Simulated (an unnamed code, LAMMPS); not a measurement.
# Amorphous Cd12Hg24S36 (72 atoms): cost and accuracy of settings, part 3 of 3

Aim: see how far forces, energy and pressure of amorphous Cd12Hg24S36 (72 atoms) move when the settings change, and what each change costs. A setting counts as converged where the r.m.s. difference of forces stays under 1 % of the r.m.s. force.

unnamed code; Kohn-Sham DFT, PBE, PAW (set soft_2, large core), plane waves.

The cell: 12 Cd, 24 Hg and 36 S. The quench rate of 100 K/ps is orders of magnitude faster than experiment. The starting topology of bonds comes from the classical model. Only the Γ point is sampled in the main run, in a cell whose shortest periodic width is 12 Å. Spin–orbit coupling is left out.

So far. Step 9 (Cutoff 600 eV): Forces differ from the reference by 0.23 meV/Å r.m.s., 0.052 % of their size, well within a tolerance of 1 %; the energy by -1.1 meV/atom. It took 2 min and 18 cycles; the reference's time can't be set against it, since the two runs asked for unlike analyses. Step 10 (Another setting: total_charge = 1): Forces differ from the reference by 32 meV/Å r.m.s., 7.4 % of their size.

### 12. What the reference run shows

With the settings judged, the reference run is read for its physics.

Length of the force by element:

```csv
element,coordination,atoms,mean length of the force (eV/Å),spread,least,most
Cd,all,12,0.466,0.217,0.0694,0.855
Hg,all,24,0.623,0.238,0.211,1.06
S,all,36,0.767,0.392,0.213,1.69
```

Löwdin charges by element (they lack the spilled electrons, 0.095 e an atom on average):

```csv
element,coordination,atoms,mean charge (e),spread,least,most
Cd,all,12,1.20,0.0578,1.08,1.26
Hg,all,24,0.877,0.129,0.492,1.08
S,all,36,-0.794,0.138,-1.00,-0.456
```

Density of states as counts of states in windows of 1 eV (from the Fermi level), total and the larger projections:

```csv
from (eV),to (eV),total,Hg d,S p,Cd d,Hg s
-10,-9,0.0,0.0,0.0,0.0,0.0
-9,-8,81.4,1.4,2.8,76.2,0.3
-8,-7,69.0,26.6,4.1,36.3,0.9
-7,-6,191.6,176.0,9.2,2.0,1.8
-6,-5,28.6,19.1,4.5,0.4,3.6
-5,-4,37.5,4.8,18.0,0.5,9.4
-4,-3,33.1,2.2,22.9,0.5,3.6
-3,-2,50.5,2.8,42.1,0.8,1.7
-2,-1,50.1,2.6,42.2,0.8,1.8
-1,0,33.9,1.1,27.5,0.3,2.5
0,1,25.0,0.4,14.9,0.1,6.5
1,2,20.2,0.2,8.8,0.0,7.3
2,3,18.9,0.1,5.3,0.0,3.0
3,4,27.3,0.1,4.3,0.0,1.0
4,5,33.6,0.1,2.1,0.0,0.6
```

Between -26 and -10 eV lie 72 more states.

The stored curve holds about 648 of the 744 electrons; the rest, give or take the few that broadening carries across the Fermi level, lie in deeper levels below its range.

The levels nearest the highest filled one (over half full), pooled over k-points and spins:

```csv
level less the highest filled one (eV),occupation
-0.380,2
-0.304,2
-0.229,2
-0.207,2
-0.0792,1.94
0,1.19
0.0363,0.511
0.0518,0.312
0.110,0.036
0.153,0.007
0.208,0.001
0.396,0
```

Electrostatic potential energy in the ac plane at fractional y = 0.566, with atoms of Cd and Hg and S within 0.2 Å of it. With pseudopotentials it is smooth inside the atoms' cores, unlike the true potential.

Ten even steps from '0' (-31 eV) to '9' (12 eV), each cell a mean:
```
99888899999999999987545689999999999
98621368999999999974212479999999999
96100017999999999974212479999999999
97100027999999999986444689999999999
98632378999999999999888999999999999
99988999877899999999999999986567899
99999998522589999999999999853224799
99999998400489999999999999742113689
99999999766799986458999999864335799
99999999999999850004899999988778999
99999999999999961015899999999999999
99999999999999987678999999999999999
99999999999999999999998754589999999
98788999999999988899996100038999999
98888999999999865689985000017999999
99999999999999865689997300158999999
99999999999999988899999876789999999
99999999999878899999999999999999999
99999999987433579999999999999999999
99999999985211358999999999999999999
45799999985322368999999999998899986
10279999998655689999999999999999961
11179999999988999999999999999999950
34689999999999999999888999999999985
```
Columns run along a (12.3 Å; values clipped at the 3rd and 97th percentile), rows up along c (12.3 Å). Atoms in or near the plane, at fractional coordinates: Cd at (0.36, 0.17), Cd at (0.84, 0.69), Cd at (0.61, 0.91), Hg at (0.71, 0.39), Hg at (0.12, 0.87), S at (0.02, 0.07).

Valence density in the ac plane at fractional y = 0.566, with atoms of Cd and Hg and S within 0.2 Å of it. It is the smooth field of the valence electrons, not physical close to the nuclei.

Ten steps, logarithmic in the rise over the least value, from '0' (0 e/Å³) to '9' (20 e/Å³), each cell a mean:
```
11111110000000000012454211111000001
11345421000000000025898521100000000
12566642000000000025898621000000000
12566642100000000013565310000001111
11344421110000000000111110000011111
00011111222210000000000000113432110
00000012333321000000000001147885210
00000012344321001111000000258996310
00000001233211123332100000136764100
00000000111101133343210000111221000
00000000000000133333200000000000000
00000000000000112322100011100000000
11111000000000011110001233321000000
12221100000000112110012566542000000
12221100000001223321013566642100000
01111000000001233321012455531000000
00000000000001122110000122211000000
00000000000122111000000000110000000
00000000012566421000000000011000000
11100000014899731000000000011110001
33210000014798631000000000011111122
33321000011344311100000000011111133
33321000011111111111000000111001134
33321000000000001111111011111100123
```
Columns run along a (12.3 Å), rows up along c (12.3 Å). Atoms in or near the plane, at fractional coordinates: Cd at (0.36, 0.17), Cd at (0.84, 0.69), Cd at (0.61, 0.91), Hg at (0.71, 0.39), Hg at (0.12, 0.87), S at (0.02, 0.07).

Mean Löwdin charges: Cd +1.20, Hg +0.88, S -0.79 e (they miss 0.92 % of the electrons, so they add up to more than the cell's charge). Within 0.4 eV of the Fermi level the largest share is S p (80 % of the projected weight).

### 13. Structure statistics

Bonds and neighbours are counted at the geometry of the runs.

Density 6.45 g/cm³, 26.15 Å³ an atom.

Pair distribution functions g(r), in bins of 0.2 Å:

```csv
r (Å),total,S-S,S-Hg,S-Cd,Hg-Hg,Hg-Cd,Cd-Cd
2.40,0.09,0.00,0.00,0.56,0.00,0.00,0.00
2.60,3.67,0.00,5.58,10.91,0.00,0.00,0.00
2.80,1.19,0.14,3.24,0.23,0.00,0.34,0.00
3.00,0.72,1.30,1.08,0.00,0.00,0.30,0.00
3.20,0.86,1.49,0.79,0.17,1.73,0.00,0.00
3.40,0.72,1.17,0.24,0.00,2.66,0.45,0.00
3.60,0.82,0.71,0.54,0.41,1.59,1.98,0.00
3.80,0.82,0.56,0.42,0.36,1.79,2.34,0.75
4.00,1.14,1.78,0.71,0.43,1.15,1.98,1.31
4.20,1.65,2.54,0.88,0.98,1.35,2.65,4.12
4.40,1.40,1.68,1.12,1.62,0.81,1.77,1.61
4.60,0.86,0.98,0.99,0.50,0.73,0.73,1.47
4.80,0.94,0.76,0.86,1.12,1.58,0.67,0.93
5.00,1.00,0.88,1.00,1.39,0.93,0.73,1.25
5.20,0.77,0.64,0.70,1.28,0.68,0.67,0.37
5.40,0.78,0.72,0.92,1.06,0.35,0.45,1.06
5.60,0.89,0.71,1.30,0.94,0.66,0.41,0.32
5.80,0.96,0.89,1.21,0.93,0.70,0.77,0.62
6.00,1.05,0.90,1.33,0.96,0.43,1.52,0.30
```

Bonds by pair of elements; cutoffs follow the first minimum of g(r), held within bounds set by covalent radii, and pairs that aren't listed don't count as bonded:

```csv
pair A-B,cutoff (Å),bonds,mean length (Å),spread (Å),shortest (Å),B about A,A about B
S-Hg,3.15,90,2.75,0.161,2.53,2.5,3.75
S-Cd,2.98,45,2.59,0.059,2.47,1.25,3.75
```

The cutoff for S-Hg falls short of the minimum of g(r), so counts run low and odd coordinations can be artefacts.

How many atoms have how many bonded neighbours:

```csv
element,mean,2,3,4,5,6
Cd,3.75,0,3,9,0,0
Hg,3.75,1,9,9,5,0
S,3.75,5,8,16,5,2
```

Rings of the network by King's shortest-path rule, up to 12 atoms, one path for each pair of neighbours; H, halogens, alkali and alkaline-earth atoms are left out, and the last column divides by all other atoms, bonded or not:

```csv
ring size (atoms),rings,per network atom
4,22,0.306
6,71,0.986
8,50,0.694
10,5,0.069
12,1,0.014
```

First main peaks of g(r), for some of the pairs, lie near 3.1 Å (S-S), 2.7 Å (S-Hg), 2.6 Å (S-Cd), 3.5 Å (Hg-Hg) and 4.2 Å (Cd-Cd). Rings of 6 atoms are the most common (48 % of those counted); sizes run from 4 to 12, where the search stops.

The surroundings of S54, picked at random, nearest first, numbered as they follow in the input and with coordinates relative to it.

```csv
atom,x,y,z,distance (Å),bonds,Löwdin charge (e),Fx,Fy,Fz (eV/Å)
S54,0.00,0.00,0.00,0.00,3,-0.75,-0.31,-0.06,-0.01
Hg24,2.24,-1.07,0.49,2.53,4,0.81,0.05,0.18,-0.35
Cd8,-1.20,-1.42,-1.76,2.56,3,1.09,0.07,0.38,0.01
Hg32,0.43,2.47,-0.71,2.61,4,1.08,-0.24,-0.15,-0.28
S58,-2.09,-0.09,2.08,2.95,3,-0.67,0.11,0.36,-0.07
S44,0.98,-1.26,3.00,3.40,4,-0.85,-0.19,-1.24,0.49
S53,-2.11,2.73,-1.16,3.64,3,-0.89,0.05,0.46,0.93
Cd4,-2.81,2.28,1.36,3.87,3,1.15,0.37,-0.19,-0.60
S63,-2.57,0.28,-3.13,4.06,4,-0.71,0.59,-0.49,-0.98
Hg21,-0.21,1.36,-3.95,4.18,5,0.89,-0.59,0.02,0.09
S37,-3.07,-2.75,-0.79,4.20,3,-0.79,-0.08,-0.70,0.15
```

The column of bonds counts only the pairs S-Hg within 3.15 Å, S-Cd within 2.98 Å; other neighbours, such as metal atoms beside each other in a compound, aren't counted, and periodic images can show an atom twice.

### 14. Results

| Property | Result |
| --- | --- |
| free energy per atom | -5496.3098 eV/atom |
| pressure | -0.4484 GPa |
| r.m.s. force component | 0.4335 eV/Å |
| wall time of the 8 DFT runs | 21 min |

Tightening the reference moves its forces by 0.052 % with a cutoff of 600 eV and 15 % with the k-mesh 2×2×2, so it isn't converged in k-sampling. Of the other numerical variants, cutoff 200 eV (13 %) lies over 1 %. Among the changes of functional, dispersion, potentials or spin set against this reference that can be judged, dispersion D3(BJ)+ATM moves the forces most, by 10 meV/Å r.m.s. (2.4 %). Left aside here: functional LDA (small core) (83 meV/Å).

Counting bands leaves a spacing of only 0.036 eV (at Γ alone), which the smearing bridges: 4 levels are partly filled by over 2 %, so a gap, if any, is small at this level.

What to keep in mind: The geometry was minimised with a classical potential after classical dynamics and isn't relaxed at this level: its force components are 0.43 eV/Å r.m.s. Charged cells carry a uniform neutralising background, with no correction for images.

Measured cost of this study's runs, whether or not they are used above (CdHg2S3, 72 atoms), on shared hosts:

| program | run | level | charge | k-mesh | cutoff | hardware | runs | wall time |
| --- | --- | --- | --- | --- | --- | --- | --- | --- |
| unnamed code | SCF and DOS | PBE | 0 | 1×1×1 | 420 eV | 4 threads of Arm Neoverse N1 | 2 | 82 to 90 s each |
| unnamed code | SCF and DOS | LDA | 0 | 1×1×1 | 420 eV | 4 threads of Arm Neoverse N1 | 1 | 88 s |
| unnamed code | SCF and DOS (altered settings) | PBE | 0 | 1×1×1 | 200 eV | 4 threads of Arm Neoverse N1 | 1 | 32 s |
| unnamed code | SCF and DOS | PBE+D3(BJ) | 0 | 1×1×1 | 420 eV | 4 threads of Arm Neoverse N1 | 1 | 77 s |
| unnamed code | SCF and DOS | PBE | 0 | 2×2×2 | 420 eV | 4 threads of Arm Neoverse N1 | 1 | 12 min |
| unnamed code | SCF and DOS | PBE | 0 | 1×1×1 | 600 eV | 4 threads of Arm Neoverse N1 | 1 | 2 min |
| unnamed code | SCF and DOS | PBE | +1 | 1×1×1 | 420 eV | 4 threads of Arm Neoverse N1 | 1 | 75 s |

[Logs are printed without paths, hosts, clocks, repeated set-up lines and the standing remarks that a program may print on its own settings, such as how far it seeks lower states.]

[Hosts, paths, dates, database ids (printed as entryN), source tags and the programs' standing remarks are cut or masked in the printed files.]
